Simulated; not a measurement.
# Ni wire along [100], 4 atoms a period: bands by functional and under strain

Wanted: the relaxed geometry and the bands of the Ni wire along [100], 4 atoms a period.

Calculated with an electronic-structure code; DFT PBE, plane waves, PAW; relaxation of a wire's period, in the first sound run; inputs show where later runs differ.

## Step 1: Set-up

The cell holds 4 atoms: 4 Ni. Its edges and angles: a = 8.560 Å, b = 8.560 Å, c = 3.520 Å, α = 90.0°, β = 90.0°, γ = 90.0°. Vacuum lies along a and b. The structure's axis is c.

## Step 2: Relaxation of atoms and period

Band widths follow the bond lengths, so the wire is relaxed first. The atoms and the third cell vector are free; the box across stays fixed as vacuum. Moments are seeded so that a magnetic state can form if it lies lower. A Fermi-Dirac smearing is set since the result may be a metal. The pressure printed is a third of the stress's trace over the whole box, vacuum included; only the stress along the axis is relaxed.

input.yaml

```yaml
crystal:
  lattice:
    - [8.56, 0.0, 0.0]
    - [0.0, 8.56, 0.0]
    - [0.0, 0.0, 3.52]
  atoms:
    - { symbol: Ni, position: [0.397196262, 0.397196262, 0.0], spin: 0.8 }
    - { symbol: Ni, position: [0.602803738, 0.602803738, 0.0], spin: 0.8 }
    - { symbol: Ni, position: [0.397196262, 0.602803738, 0.5], spin: 0.8 }
    - { symbol: Ni, position: [0.602803738, 0.397196262, 0.5], spin: 0.8 }
magnetization:
  spin_polarized: true
kpoints:
  mp_grid: { grid: [1, 1, 23] }
scf:
  occupations: { method: fermi_dirac, width: 0.05 }
hamiltonian:
  xc: pbe
relax:
  cell: { fix: [a, b, alpha, beta, gamma] }
  max_steps: 60
```

Run with:

```sh
$ dft run input.yaml --threads 4 --pin off --max-ram 16384MiB --backend cpu --events-out ev --progress --plain --runs-dir out
```

Numbers of over 12 decimals in the logs are rounded to 6 here.

Log:

```text
Engine: dft, x86_64-unknown-linux-gnu
Pseudopotentials: kind: paw
Pseudopotential: Ni, paw, valence charge 18, recommended cutoff 420 eV (normal), Ni.paw
Functional definition: PBE
  parameter kappa = 0.804
  parameter beta = 0.066725
  exchange = pbe_x(kappa = kappa, mu = beta*pi^2/3)
  correlation = pbe_c(beta = beta)
Crystal: 4 atoms, lattice volume = 257.923 Å³
Basis set: ecut = 420 eV, 5035 PW (Γ), exchange–correlation on 120×120×48 points (8 copies of the dense FFT grid, shifted against one another)
Bands: 46, of which v1, the nominal top of the filled ones, is band 36 counted from 1 (35 counted from 0)
Symmetry: 16 space group operations
Space group: P42/mcm (ITA 132), of the structure as read, at distance tolerance 6.4e-5 Å
Magnetic group: BNS 132.447 (UNI 1107), of the structure as read, at distance tolerance 6.4e-5 Å
k-points: 12 of 23
Non-local potential: Ni, projectors of the file, l = 0: 3, l = 1: 2, l = 2: 3, l = 3: 1
PAW form: soft (Blöchl's): semilocal exchange-correlation on the pseudo side does not see the compensation charge
PAW one-centre angular grid: Ni, 590 points (default); XC on 64 Gauss nodes
Initial density: superposition of atomic densities (neutral atoms: chi_scale 0, normalization atom)
Starting moments: Σ|m| = 3.2 μB on 4 of 4 sites
Initial wavefunctions: pseudopotential atomic-orbital guess
Functional: x = pbe(κ = 0.804, μ = 0.219515), c = pbe(β = 0.066725)
SCF iter   1: F=—  HF=-23346.683650 eV  |F-HF|=—  |Δ(HF+E_count)|=         —  Δρ=3.26e-2 (↑3.26e-2 ↓2.20e-2)  dr2=1.06e1  dr2_m=2.20e-1  M=3.468 μB ∫|m|=3.560 μB  β_m=0.30  ethr=3.10e-3  ⟨swp⟩=7.2  Hψ=5075  notcnv=0  defer=8
Mixer restart at iter 1: flushing history
preconditioner: auto → LDOS  [metal: Δε(μ)=0.004 eV  Ē_g=4.924 eV  σ=0.050 eV  W_gap=0.02  n_scr=46 (ndim 8)  ℏωp=14.6 eV  f_vac=0.628  D(μ)=20.03/eV (n_scr^D=244)]
spin=Collinear: LDOS preconditioning applied to the charge; magnetization (m = ρ↑ − ρ↓) channel mixes plain (no charge-response kernel on spin).
SCF iter   2: F=—  HF=-23348.021913 eV  |F-HF|=—  |Δ(HF+E_count)|=    1.34e0  Δρ=2.21e-2 (↑2.21e-2 ↓1.14e-2)  dr2=3.28e0  dr2_m=2.49e-1  M=3.767 μB ∫|m|=3.865 μB  β_m=0.49  ethr=3.10e-3  ⟨swp⟩=3.0  Hψ=2022  notcnv=0  defer=48
SCF iter   3: F=—  HF=-23350.850192 eV  |F-HF|=—  |Δ(HF+E_count)|=    2.83e0  Δρ=6.37e-3 (↑6.37e-3 ↓4.36e-3)  dr2=1.34e-1  dr2_m=4.31e-2  M=3.956 μB ∫|m|=4.127 μB  β_m=0.69  ethr=3.10e-3  ⟨swp⟩=3.5  Hψ=1937  notcnv=0  defer=45
SCF iter   4: F=—  HF=-23351.478748 eV  |F-HF|=—  |Δ(HF+E_count)|=         —  Δρ=2.64e-3 (↑2.43e-3 ↓2.64e-3)  dr2=2.35e-2  dr2_m=1.34e-2  M=3.771 μB ∫|m|=4.010 μB  β_m=0.69  ethr=1.86e-4  ⟨swp⟩=3.5  Hψ=2066  notcnv=0  defer=42
Mixer restart at iter 4: flushing history
SCF iter   5: F=—  HF=-23351.490856 eV  |F-HF|=—  |Δ(HF+E_count)|=   1.21e-2  Δρ=3.18e-3 (↑7.05e-4 ↓3.18e-3)  dr2=2.14e-2  dr2_m=5.11e-3  M=3.736 μB ∫|m|=3.975 μB  β_m=0.79  ethr=3.27e-5  ⟨swp⟩=2.4  Hψ=1826  notcnv=0  defer=42
SCF iter   6: F=—  HF=-23351.502431 eV  |F-HF|=—  |Δ(HF+E_count)|=   1.16e-2  Δρ=2.00e-3 (↑2.00e-3 ↓1.88e-3)  dr2=2.04e-2  dr2_m=2.80e-4  M=3.759 μB ∫|m|=4.001 μB  β_m=0.65  ethr=2.98e-5  ⟨swp⟩=2.0  Hψ=2035  notcnv=0  defer=42
SCF iter   7: F=—  HF=-23351.495400 eV  |F-HF|=—  |Δ(HF+E_count)|=   7.03e-3  Δρ=7.85e-4 (↑1.88e-4 ↓7.85e-4)  dr2=7.05e-4  dr2_m=5.21e-4  M=3.719 μB ∫|m|=3.960 μB  β_m=0.74  ethr=2.84e-5  ⟨swp⟩=2.0  Hψ=1940  notcnv=0  defer=42
SCF iter   8: F=—  HF=-23351.495654 eV  |F-HF|=—  |Δ(HF+E_count)|=   2.54e-4  Δρ=3.42e-4 (↑6.47e-5 ↓3.42e-4)  dr2=1.68e-4  dr2_m=6.62e-5  M=3.722 μB ∫|m|=3.961 μB  β_m=0.87  ethr=9.80e-7  ⟨swp⟩=2.5  Hψ=1867  notcnv=0  defer=42
SCF iter   9: F=—  HF=-23351.495821 eV  |F-HF|=—  |Δ(HF+E_count)|=   1.68e-4  Δρ=1.54e-4 (↑5.48e-5 ↓1.54e-4)  dr2=1.68e-5  dr2_m=1.45e-5  M=3.724 μB ∫|m|=3.962 μB  β_m=0.93  ethr=2.33e-7  ⟨swp⟩=2.0  Hψ=1649  notcnv=0  defer=42
SCF iter  10: F=—  HF=-23351.495849 eV  |F-HF|=—  |Δ(HF+E_count)|=   2.80e-5  Δρ=3.05e-5 (↑1.56e-5 ↓3.05e-5)  dr2=1.59e-6  dr2_m=5.00e-7  M=3.728 μB ∫|m|=3.967 μB  β_m=0.94  ethr=2.34e-8  ⟨swp⟩=2.0  Hψ=2082  notcnv=0  defer=42
SCF iter  11: F=—  HF=-23351.495851 eV  |F-HF|=—  |Δ(HF+E_count)|=   1.54e-6  Δρ=1.14e-5 (↑4.38e-6 ↓1.14e-5)  dr2=2.19e-7  dr2_m=5.51e-8  M=3.728 μB ∫|m|=3.967 μB  β_m=0.97  ethr=2.21e-9  ⟨swp⟩=2.0  Hψ=1962  notcnv=0  defer=42
SCF iter  12: F=—  HF=-23351.495851 eV  |F-HF|=—  |Δ(HF+E_count)|=   4.68e-8  Δρ=3.40e-6 (↑8.60e-7 ↓3.40e-6)  dr2=1.54e-8  dr2_m=7.02e-9  M=3.728 μB ∫|m|=3.967 μB  β_m=0.99  ethr=3.05e-10  ⟨swp⟩=2.1  Hψ=1645  notcnv=0  defer=42
SCF iter  13: F=-23351.495851 eV  HF=-23351.495851 eV  |F-HF|=1.91e-9  |Δ(HF+E_count)|=   3.89e-9  Δρ=1.00e-6 (↑2.68e-7 ↓1.00e-6)  dr2=2.10e-9  dr2_m=4.11e-10  M=3.728 μB ∫|m|=3.967 μB  ethr=2.14e-11  ⟨swp⟩=2.0  Hψ=3236  notcnv=0
SCF 1 converged in 13 iterations: F = -23351.495851 eV  dr2 = 2.10e-9
  greatest PAW one-centre occupation: 1.002 electrons in one spin orbital (limit 2), on the Ni atom at site 1 (counted from 0), in its partial waves of l = 1
relax step   1: F+E_penalty+E_count = -23351.49585096 eV  Δ(F+E_penalty+E_count) = +0.000e0 eV  max|allowed force component| = 1.113e0 eV/Å  Δτ_max = 0.0000 Å  P = -2.982 GPa  Ω = 257.923 Å³  fix = [a, b, alpha, beta, gamma]  reactions: a -2.348, b -2.348 GPa  (13 SCF iters, dr2 threshold 1.00e-7 eV, accepted)
Crystal: 4 atoms, lattice volume = 248.476 Å³
Basis set: ecut = 420 eV, 4875 PW (Γ), exchange–correlation on 120×120×48 points (8 copies of the dense FFT grid, shifted against one another)
Initial density: handed on by an earlier stage of this run
Starting moments: Σ|m| = 3.2 μB on 4 of 4 sites; this step starts from the density that it was given
Initial wavefunctions: those handed on with the density
iter 1 solved again at ethr=1.56e-4 eV; its pass at ethr=3.10e-3 eV (dr2=1.13e-1 eV) is discarded
SCF iter   1: F=—  HF=-23351.928726 eV  |F-HF|=—  |Δ(HF+E_count)|=         —  Δρ=4.89e-3 (↑3.52e-3 ↓4.89e-3)  dr2=1.19e-1  dr2_m=1.11e-2  M=3.711 μB ∫|m|=3.931 μB  β_m=0.30  ethr=1.56e-4  ⟨swp⟩=2.2  Hψ=6036  notcnv=0
preconditioner: auto → LDOS  [metal: Δε(μ)=0.012 eV  Ē_g=4.859 eV  σ=0.050 eV  W_gap=0.06  n_scr=46 (ndim 8)  ℏωp=14.9 eV  f_vac=0.664  D(μ)=11.73/eV (n_scr^D=102)]
spin=Collinear: LDOS preconditioning applied to the charge; magnetization (m = ρ↑ − ρ↓) channel mixes plain (no charge-response kernel on spin).
[...]
relax step   9: F+E_penalty+E_count = -23353.54834541 eV  Δ(F+E_penalty+E_count) = -1.168e-1 eV  max|allowed force component| = 7.769e-3 eV/Å  Δτ_max = 0.0341 Å  P = +0.631 GPa  Ω = 171.000 Å³  energy of the carried Pulay correction = +7.995e-3 eV  fix = [a, b, alpha, beta, gamma]  reactions: a +0.178, b +0.178 GPa  (8 SCF iters, dr2 threshold 4.00e-7 eV, accepted)
relax step  10: F+E_penalty+E_count = -23353.56087382 eV  Δ(F+E_penalty+E_count) = -1.253e-2 eV  max|allowed force component| = 1.962e-2 eV/Å  Δτ_max = 0.0066 Å  P = +0.009 GPa  Ω = 173.924 Å³  energy of the carried Pulay correction = +7.674e-3 eV  fix = [a, b, alpha, beta, gamma]  reactions: a +0.076, b +0.076 GPa  (7 SCF iters, dr2 threshold 4.00e-7 eV, accepted)
relax step  11: F+E_penalty+E_count = -23353.56101947 eV  Δ(F+E_penalty+E_count) = -1.457e-4 eV  max|allowed force component| = 4.090e-3 eV/Å  Δτ_max = 0.0019 Å  P = +0.112 GPa  Ω = 173.799 Å³  energy of the carried Pulay correction = +7.687e-3 eV  fix = [a, b, alpha, beta, gamma]  reactions: a +0.165, b +0.165 GPa  (7 SCF iters, dr2 threshold 3.89e-8 eV, accepted)
Basis set: ecut = 420 eV, 3343 PW (Γ), exchange–correlation on 120×120×32 points (8 copies of the dense FFT grid, shifted against one another)
Initial wavefunctions: pseudopotential atomic-orbital guess (no wavefunctions were taken with the density)
iter 1 solved again at ethr=3.90e-6 eV; its pass at ethr=3.10e-3 eV (dr2=2.81e-3 eV) is discarded
SCF iter   1: F=—  HF=-23353.554250 eV  |F-HF|=—  |Δ(HF+E_count)|=         —  Δρ=6.40e-4 (↑2.60e-4 ↓6.40e-4)  dr2=9.48e-4  dr2_m=6.30e-5  M=3.227 μB ∫|m|=3.585 μB  β_m=0.65  ethr=3.90e-6  ⟨swp⟩=3.0  Hψ=7433  notcnv=0
preconditioner: auto → LDOS  [metal: Δε(μ)=0.054 eV  Ē_g=5.982 eV  σ=0.050 eV  W_gap=0.26  n_scr=12 (ndim 8)  ℏωp=17.8 eV  f_vac=0.617  D(μ)=8.39/eV (n_scr^D=66)]
spin=Collinear: LDOS preconditioning applied to the charge; magnetization (m = ρ↑ − ρ↓) channel mixes plain (no charge-response kernel on spin).
SCF iter   2: F=—  HF=-23353.554224 eV  |F-HF|=—  |Δ(HF+E_count)|=   2.53e-5  Δρ=2.43e-4 (↑2.43e-4 ↓2.28e-4)  dr2=4.12e-4  dr2_m=3.84e-7  M=3.224 μB ∫|m|=3.581 μB  β_m=0.58  ethr=1.32e-6  ⟨swp⟩=1.9  Hψ=1158  notcnv=0
SCF iter   3: F=—  HF=-23353.554190 eV  |F-HF|=—  |Δ(HF+E_count)|=   3.42e-5  Δρ=1.30e-4 (↑8.36e-5 ↓1.30e-4)  dr2=1.72e-5  dr2_m=1.32e-5  M=3.221 μB ∫|m|=3.576 μB  β_m=0.66  ethr=5.72e-7  ⟨swp⟩=1.0  Hψ=1106  notcnv=0
SCF iter   4: F=—  HF=-23353.554216 eV  |F-HF|=—  |Δ(HF+E_count)|=   2.55e-5  Δρ=1.15e-4 (↑1.15e-4 ↓4.07e-5)  dr2=3.96e-5  dr2_m=2.53e-6  M=3.221 μB ∫|m|=3.576 μB  β_m=0.66  ethr=2.38e-8  ⟨swp⟩=2.3  Hψ=2223  notcnv=0
SCF iter   5: F=—  HF=-23353.554211 eV  |F-HF|=—  |Δ(HF+E_count)|=   4.53e-6  Δρ=3.87e-5 (↑1.37e-5 ↓3.87e-5)  dr2=4.91e-6  dr2_m=3.77e-7  M=3.220 μB ∫|m|=3.574 μB  β_m=0.52  ethr=2.38e-8  ⟨swp⟩=2.1  Hψ=1686  notcnv=0
SCF iter   6: F=—  HF=-23353.554209 eV  |F-HF|=—  |Δ(HF+E_count)|=   1.69e-6  Δρ=8.51e-6 (↑5.49e-6 ↓8.51e-6)  dr2=3.26e-8  dr2_m=5.59e-8  M=3.220 μB ∫|m|=3.574 μB  β_m=0.68  ethr=6.81e-9  ⟨swp⟩=2.0  Hψ=1560  notcnv=0
SCF iter   7: F=—  HF=-23353.554210 eV  |F-HF|=—  |Δ(HF+E_count)|=   7.28e-8  Δρ=3.41e-6 (↑3.41e-6 ↓2.37e-6)  dr2=8.54e-8  dr2_m=1.69e-9  M=3.220 μB ∫|m|=3.574 μB  β_m=0.42  ethr=4.53e-11  ⟨swp⟩=3.3  Hψ=2312  notcnv=0
SCF iter   8: F=—  HF=-23353.554210 eV  |F-HF|=—  |Δ(HF+E_count)|=   2.00e-8  Δρ=8.96e-7 (↑5.00e-7 ↓8.96e-7)  dr2=2.33e-9  dr2_m=3.36e-10  M=3.220 μB ∫|m|=3.574 μB  β_m=0.55  ethr=4.53e-11  ⟨swp⟩=2.1  Hψ=1542  notcnv=0
SCF iter   9: F=—  HF=-23353.554210 eV  |F-HF|=—  |Δ(HF+E_count)|=   8.36e-7  Δρ=2.27e-7 (↑2.15e-7 ↓2.27e-7)  dr2=3.56e-10  dr2_m=1.39e-11  M=3.220 μB ∫|m|=3.574 μB  β_m=0.44  ethr=3.23e-12  ⟨swp⟩=3.4  Hψ=2238  notcnv=0
SCF iter  10: F=—  HF=-23353.554210 eV  |F-HF|=—  |Δ(HF+E_count)|=   9.78e-9  Δρ=9.10e-8 (↑6.45e-8 ↓9.10e-8)  dr2=9.05e-12  dr2_m=6.43e-12  M=3.220 μB ∫|m|=3.574 μB  β_m=0.72  ethr=1.00e-12  ⟨swp⟩=2.0  Hψ=1553  notcnv=0
SCF iter  11: F=-23353.554210 eV  HF=-23353.554210 eV  |F-HF|=1.46e-11  |Δ(HF+E_count)|=   5.87e-9  Δρ=5.73e-8 (↑2.01e-8 ↓5.73e-8)  dr2=7.06e-12  dr2_m=6.66e-13  M=3.220 μB ∫|m|=3.574 μB  ethr=1.00e-12  ⟨swp⟩=3.0  Hψ=4436  notcnv=0
SCF 12 converged in 11 iterations: F = -23353.554210 eV  dr2 = 7.06e-12
relax step  12: F+E_penalty+E_count = -23353.55421041 eV  Δ(F+E_penalty+E_count) = +6.809e-3 eV  max|allowed force component| = 5.257e-3 eV/Å  Δτ_max = 0.0000 Å  P = +0.114 GPa  Ω = 173.799 Å³  fix = [a, b, alpha, beta, gamma]  reactions: a +0.169, b +0.169 GPa  stress off target by 2.42e-3 GPa on what of the cell is left free  SCF on the basis re-selected at this cell (its energy is not comparable with the rows above)  (11 SCF iters)
basis re-selected at this cell: Δ(F+E_penalty+E_count) = +6.809e-3 eV, ΔP = +0.002 GPa vs the last step (what re-selecting the basis moved, of the pressure what is left beyond the Pulay correction that the steps carried, after the strain that the cell walked since its last selection, with what the two solves' SCF thresholds leave and, on support functions, any second-order correction that the steps lacked; it is no measure of the basis error at this ecutwfc). The dense FFT grid was sized anew with the basis: this SCF ran on 60×60×16 points, the steps before it on 60×60×24, so part of this shift can come from that change (see relax.cell in the input reference). [rest of the remark cut]
SCF converged after 11 iterations
Magnetization: 3.2201 μB (37.6101 up, 34.3899 down)
Absolute magnetization: 3.5765 μB (∫|ρ↑−ρ↓|, with the PAW one-centre terms)
Spin contamination: 0.0533 ħ² per cell (⟨S²⟩ above its minimum at these occupations)
Per-site moments (μB) at R_I (Å): [(0.830173, 0.974811), (0.830173, 0.974811), (0.830173, 0.974811), (0.830173, 0.974811)]
Free energy (F): -23353.554210 eV
Harris-Foulkes:  -23353.554210 eV  (|F-HF|=1.46e-11)
Internal energy: -23353.486067 eV  (E = F + TS)
E sigma→0 (E₀):  -23353.520139 eV
Entropy (-TS):   -0.068144 eV (-17.036 meV/atom)
Fermi energy:    1.211261 eV
--- Per-component energies (eV) ---
  E_band       = -2332.694384
  E_kinetic    = 1126.466758
  E_local      = -40340.306614  (includes V_loc(G=0)·N_el)
  E_nonlocal   = 2559.924160
  E_hartree    = 18436.985646
  E_xc         = -331.435830
  E_vxc        = -426.548196  (∫ρ·V_xc dr)
  E_paw        = -6532.827233  (= ΣΔE_a)
  E_vpaw       = -2126.204414  (= ΣTr[D̂ρ^β])
  E_aug_tail   = 0.002028  (compensation charges beyond the density's cutoff)
  E_ewald      = 1727.705018
  E_smearing   = -0.068144  (= −TS)
  E_closure    = -0.000000  (closes the sum)
  Σ components = -23353.554210   (vs F -23353.554210, Δ=0.00e0)
--- Forces (eV/Å), atoms counted from 1 ---
  atom   1  Ni    -0.00525723    -0.00525723     0.00000000
  atom   2  Ni     0.00525723     0.00525723     0.00000000
  atom   3  Ni    -0.00525723     0.00525723     0.00000000
  atom   4  Ni     0.00525723    -0.00525723     0.00000000
  max |Σ_I F_I| component: 8.67e-19 eV/Å
--- Stress (GPa, compression-positive) ---
        0.169352       0.000000       0.000000
        0.000000       0.169352       0.000000
        0.000000       0.000000       0.002416
  P = ⅓ Tr σ = 0.1137 GPa (1.137 kbar)
--- Relaxed structure (11 steps of the walk, 11 accepted, 1 SCFs on fresh bases) ---
  F+E_penalty+E_count = -23353.55421041 eV   max|allowed force component| = 5.257e-3 eV/Å   (the final SCF, on the basis selected at the relaxed cell)
  cell:  # Å, volume = 173.7988 Å³
    - [8.56, 0.0, 0.0]
    - [0.0, 8.56, 0.0]
    - [0.0, 0.0, 2.371915]
  atoms:
    - { symbol: Ni, position: [0.380605, 0.380605, 0.0] }
    - { symbol: Ni, position: [0.619395, 0.619395, 0.0] }
    - { symbol: Ni, position: [0.380605, 0.619395, 0.5] }
    - { symbol: Ni, position: [0.619395, 0.380605, 0.5] }
```

It took 45 s on 4 threads of Intel Xeon Platinum 8375C at 2.90GHz (Ice Lake), shared host; peak memory 0.8 GiB.

Relaxation path:

```
step  energy less that of the first step (eV)  largest force component (eV/Å)  pressure (GPa)  volume (Å³)
   1                                   0.0000                          1.1128           -2.98       257.92
   2                                  -0.4089                          0.5831           -1.70       248.48
   3                                  -0.5510                          0.3890            0.69       235.90
   4                                  -0.5920                          0.1758            0.07       234.25
   5                                  -0.7869                          0.0613           -0.81       221.62
   6                                  -1.1229                          0.1348           -1.20       209.04
   7                                  -1.5520                          0.1051           -2.02       196.14
   8                                  -1.9357                          0.0394           -1.28       183.57
   9                                  -2.0525                          0.0078            0.63       171.00
  10                                  -2.0650                          0.0196            0.01       173.92
  11                                  -2.0652                          0.0041            0.11       173.80
 12*                                  -2.0584                          0.0053            0.11       173.80
```

Relaxation steps marked * repeat the geometry before them on a plane-wave basis chosen anew for their cell, so energy and pressure can jump there.

The run keeps the 16 symmetry operations that it works with, so distortions that break them were not tested.

```csv
cell as run,before,after,change
c (Å),3.520,2.372,-32.6 %
```

The atoms that moved most (Å, along periodic axes as changes of fractional coordinates times the final cell, across vacuum about the mean position):

```
atom      dx      dy     dz  length
 Ni1  -0.142  -0.142  0.000   0.201
 Ni2   0.142   0.142  0.000   0.201
 Ni3  -0.142   0.142  0.000   0.201
 Ni4   0.142  -0.142  0.000   0.201
```

The relaxed structure:

```cif
data_structure
_symmetry_space_group_name_H-M 'P 1'
_symmetry_Int_Tables_number 1
_cell_length_a 8.5600
_cell_length_b 8.5600
_cell_length_c 2.3719
_cell_angle_alpha 90.000
_cell_angle_beta 90.000
_cell_angle_gamma 90.000
_cell_volume 173.80
loop_
_atom_site_label
_atom_site_type_symbol
_atom_site_fract_x
_atom_site_fract_y
_atom_site_fract_z
_atom_site_occupancy
Ni1 Ni 0.38060 0.38060 0.00000 1
Ni2 Ni 0.61940 0.61940 0.00000 1
Ni3 Ni 0.38060 0.61940 0.50000 1
Ni4 Ni 0.61940 0.38060 0.50000 1
```

This step gave:

```yaml
energy_at_zero_smearing: -23353.5201 eV
total_moment: 3.220 μB
absolute_moment: 3.576 μB
cell_length_along_the_wire: 2.372 Å
```

Site moment by atom:

```csv
atom,site moment (μB)
Ni1,0.830
Ni2,0.830
Ni3,0.830
Ni4,0.830
```

The cell's length comes to 2.372 Å with an absolute moment of 3.58 μB a cell. That is -33 % against the start, more than a small adjustment. 4 contacts a cell pass between under 1.1 and over 1.27 times the sum of covalent radii, so the wire has rearranged from the shape that names it.

(Continued in part 2 of 3.)

[Logs are printed without paths, hosts, clocks, repeated set-up lines and the standing remarks that a program may print on its own settings, such as how far it seeks lower states.]

[Hosts, paths, dates, database ids (printed as entryN), source tags and the programs' standing remarks are cut or masked in the printed files.]
